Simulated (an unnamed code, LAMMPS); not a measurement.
**A faulty run on glassy 68TiO2-32SiO2 (mol %) (84 atoms)**

Program: the unnamed code. The cell: 19 Ti, 9 Si and 56 O.

File input.yaml:

```yaml
crystal:
  lattice:
    - [10.48081, 0.0, 0.0]
    - [0.0, 10.48081, 0.0]
    - [0.0, 0.0, 10.48081]
  atoms:
    - { symbol: Ti, position: [0.32624, 0.82516, 0.90412] }
    - { symbol: Ti, position: [0.69018, 0.02924, 0.10551] }
    - { symbol: Ti, position: [0.65011, 0.93212, 0.42322] }
    - { symbol: Ti, position: [0.6892, 0.67086, 0.57249] }
    - { symbol: Ti, position: [0.3782, 0.66264, 0.19406] }
    - { symbol: Ti, position: [0.0516, 0.42382, 0.32926] }
    - { symbol: Ti, position: [0.9964, 0.12947, 0.03487] }
    - { symbol: Ti, position: [0.20288, 0.1391, 0.3083] }
    - { symbol: Ti, position: [0.73782, 0.36954, 0.22757] }
    - { symbol: Ti, position: [0.37264, 0.95776, 0.52708] }
    - { symbol: Ti, position: [0.38439, 0.12062, 0.03385] }
    - { symbol: Ti, position: [0.22527, 0.6825, 0.63779] }
    - { symbol: Ti, position: [0.43602, 0.44709, 0.56699] }
    - { symbol: Ti, position: [0.63367, 0.90429, 0.80844] }
    - { symbol: Ti, position: [0.89204, 0.68894, 0.01567] }
    - { symbol: Ti, position: [0.07298, 0.75383, 0.28374] }
    - { symbol: Ti, position: [0.03169, 0.23353, 0.58454] }
    - { symbol: Ti, position: [0.66912, 0.45453, 0.90482] }
    [... 60 atom lines left out ...]
    - { symbol: O, position: [0.28494, 0.03396, 0.39209] }
    - { symbol: O, position: [0.0735, 0.62162, 0.64482] }
    - { symbol: O, position: [0.09915, 0.10805, 0.17151] }
    - { symbol: O, position: [0.70817, 0.31911, 0.81012] }
    - { symbol: O, position: [0.17284, 0.86344, 0.83883] }
    - { symbol: O, position: [0.98486, 0.53747, 0.00354] }
kpoints:
  mp_grid: { grid: [1, 1, 1] }
hamiltonian:
  xc: pbe
scf:
  occupations: { method: fermi_dirac, width: 2.0 }
  max_iter: 75
output:
  forces: true
```

Command:

```console
$ dft run input.yaml --threads 4 --pin off --max-ram 8192MiB --backend cpu --events-out ev --progress --plain --runs-dir out
```

Numbers of over 12 decimals in the logs are rounded to 6 here.

The program printed:

```text
band count auto-derived: 838 (N_el = 600.0; filled up to band 300; 384 by the electrons, moments and atoms)
Engine: dft, x86_64-unknown-linux-gnu
Pseudopotentials: kind: paw
Pseudopotential: Ti, paw, valence charge 12, recommended cutoff 420 eV (normal), Ti.paw
Pseudopotential: Si, paw, valence charge 4, recommended cutoff 420 eV (normal), Si.paw
Pseudopotential: O, paw, valence charge 6, recommended cutoff 420 eV (normal), O.paw
Functional definition: PBE
  parameter kappa = 0.804
  parameter beta = 0.066725
  exchange = pbe_x(kappa = kappa, mu = beta*pi^2/3)
  correlation = pbe_c(beta = beta)
Crystal: 84 atoms, lattice volume = 1151.290 Å³
Basis set: ecut = 420 eV, 22575 PW (Γ), exchange–correlation on 144×144×144 points (8 copies of the dense FFT grid, shifted against one another)
Bands: 838, of which v1, the nominal top of the filled ones, is band 300 counted from 1 (299 counted from 0)
Symmetry: 1 space group operations
Space group: P1 (ITA 1), of the structure as read, at distance tolerance 1.0e-4 Å
k-points: 1
Non-local potential: Ti, projectors of the file, l = 0: 3, l = 1: 2, l = 2: 3, l = 3: 1
Non-local potential: Si, projectors of the file, l = 0: 2, l = 1: 2, l = 2: 2
Non-local potential: O, projectors of the file, l = 0: 2, l = 1: 2, l = 2: 1
PAW form: soft (Blöchl's): semilocal exchange-correlation on the pseudo side does not see the compensation charge
PAW one-centre angular grid: Ti, 590 points (default); XC on 64 Gauss nodes
PAW one-centre angular grid: Si, 110 points (default); XC on 64 Gauss nodes
PAW one-centre angular grid: O, 110 points (default); XC on 64 Gauss nodes
Initial density: superposition of atomic densities (neutral atoms: chi_scale 0, normalization atom), corrected by the library's trained network
Initial wavefunctions: pseudopotential atomic-orbital guess
Functional: x = pbe(κ = 0.804, μ = 0.219515), c = pbe(β = 0.066725)
SCF iter   1: F=—  HF=-85262.752048 eV  |F-HF|=—  |Δ(HF+E_count)|=         —  Δρ=1.22e-1  dr2=2.73e2  ethr=1.77e-3  ⟨swp⟩=10.0  Hψ=5236  notcnv=0
preconditioner: auto → LDOS  [metal: Δε(μ)=2.342 eV  Ē_g=24.214 eV  σ=2.000 eV  W_gap=0.28  n_scr=256 (ndim 8)  ℏωp=23.2 eV  f_vac=0.152  D(μ)=31.65/eV (n_scr^D=202)  β→1.0]
SCF iter   2: F=—  HF=-85228.533814 eV  |F-HF|=—  |Δ(HF+E_count)|=    3.42e1  Δρ=2.03e-2  dr2=4.43e0  ethr=1.77e-3  ⟨swp⟩=2.0  Hψ=1437  notcnv=0
SCF iter   3: F=—  HF=-85228.600969 eV  |F-HF|=—  |Δ(HF+E_count)|=   6.72e-2  Δρ=1.08e-2  dr2=1.15e0  ethr=7.39e-4  ⟨swp⟩=2.0  Hψ=1352  notcnv=0
SCF iter   4: F=—  HF=-85228.346898 eV  |F-HF|=—  |Δ(HF+E_count)|=   2.54e-1  Δρ=3.60e-3  dr2=1.40e-1  ethr=1.92e-4  ⟨swp⟩=1.0  Hψ=838  notcnv=0
SCF iter   5: F=—  HF=-85228.318968 eV  |F-HF|=—  |Δ(HF+E_count)|=   2.79e-2  Δρ=7.35e-4  dr2=8.04e-3  ethr=2.33e-5  ⟨swp⟩=1.0  Hψ=838  notcnv=0
SCF iter   6: F=—  HF=-85228.317806 eV  |F-HF|=—  |Δ(HF+E_count)|=   1.16e-3  Δρ=9.85e-5  dr2=1.70e-4  ethr=1.34e-6  ⟨swp⟩=2.0  Hψ=839  notcnv=0
SCF iter   7: F=—  HF=-85228.319839 eV  |F-HF|=—  |Δ(HF+E_count)|=   2.03e-3  Δρ=1.60e-5  dr2=2.64e-6  ethr=2.83e-8  ⟨swp⟩=3.0  Hψ=1334  notcnv=0
SCF iter   8: F=-85228.319840 eV  HF=-85228.319840 eV  |F-HF|=1.51e-7  |Δ(HF+E_count)|=   9.30e-7  Δρ=3.92e-6  dr2=2.60e-7  ethr=1.67e-10  ⟨swp⟩=3.0  Hψ=1585  notcnv=0
SCF 1 converged in 8 iterations: F = -85228.319840 eV  dr2 = 2.60e-7
[...]
SCF converged after 8 iterations
Free energy (F): -85228.319840 eV
Harris-Foulkes:  -85228.319840 eV  (|F-HF|=1.51e-7)
Internal energy: -84877.562131 eV  (E = F + TS)
E sigma→0 (E₀):  -85052.940985 eV
Entropy (-TS):   -350.757709 eV (-4175.687 meV/atom)
Fermi energy:    6.375882 eV
--- Per-component energies (eV) ---
  E_band       = -5713.782714
  E_kinetic    = 15641.124557
  E_local      = -51924.481624  (includes V_loc(G=0)·N_el)
  E_nonlocal   = 3167.031471
  E_hartree    = 20369.112891
  E_xc         = -6473.915342
  E_vxc        = -7999.341956  (∫ρ·V_xc dr)
  E_paw        = -33428.234052  (= ΣΔE_a)
  E_vpaw       = -5336.536354  (= ΣTr[D̂ρ^β])
  E_aug_tail   = 0.139898  (compensation charges beyond the density's cutoff)
  E_ewald      = -32228.339930
  E_smearing   = -350.757709  (= −TS)
  E_closure    = -0.000000  (closes the sum)
  Σ components = -85228.319840   (vs F -85228.319840, Δ=0.00e0)
--- Forces (eV/Å), atoms counted from 1 ---
  atom   1  Ti     0.73433200    -1.99029278     2.07403637
  atom   2  Ti    -0.71827043     0.55410700     0.79159020
  atom   3  Ti    -0.54279514    -1.60229642     0.70660772
  atom   4  Ti     0.53287196     0.52897963     0.41957495
  atom   5  Ti     0.46002149     1.93667068    -2.27627187
  atom   6  Ti    -0.70384693    -2.35121694     2.39869787
  atom   7  Ti    -0.40879906    -1.60292419     2.30551299
  atom   8  Ti    -2.40412292     2.23920451    -2.85137769
  atom   9  Ti     0.66454668    -1.01676824    -1.71457155
  atom  10  Ti    -0.25353051     1.34949802    -1.08826671
  atom  11  Ti    -1.69227530     0.64905237     3.96709556
  atom  12  Ti     1.69006759     2.17635133     0.99011667
  atom  13  Ti     0.41074248     0.13851296     0.60905121
  atom  14  Ti     0.58971699     0.71483492     0.10013694
[...]
atom  83  O     -3.24692784     0.75431362    -1.82440674
  atom  84  O      0.98769590    -1.09311006     1.15027936
  max |Σ_I F_I| component: 2.02e-4 eV/Å
```

Wall time 19 s (4 threads of INTEL XEON PLATINUM 8581C at 2.10GHz (Emerald Rapids), shared host); peak memory 2.5 GiB; 69 s of CPU time.

Against a sound run (Kohn-Sham DFT, PBE, PAW (set soft_2), plane waves):

* r.m.s. difference of force components: 1279 meV/Å
* longest difference of force vectors: 3624 meV/Å
* force difference over r.m.s. force: 113.2 %

Q: Name the fault and the fix.

A smearing of electronvolts: scf.occupations.width = 2.0.

The fix is to set scf.occupations.width back to 0.05.

The run converged all the same, so the exit status doesn't show the fault.

[Logs are printed without paths, hosts, clocks, repeated set-up lines and the standing remarks that a program may print on its own settings, such as how far it seeks lower states.]

[Hosts, paths, dates, database ids (printed as entryN), source tags and the programs' standing remarks are cut or masked in the printed files.]
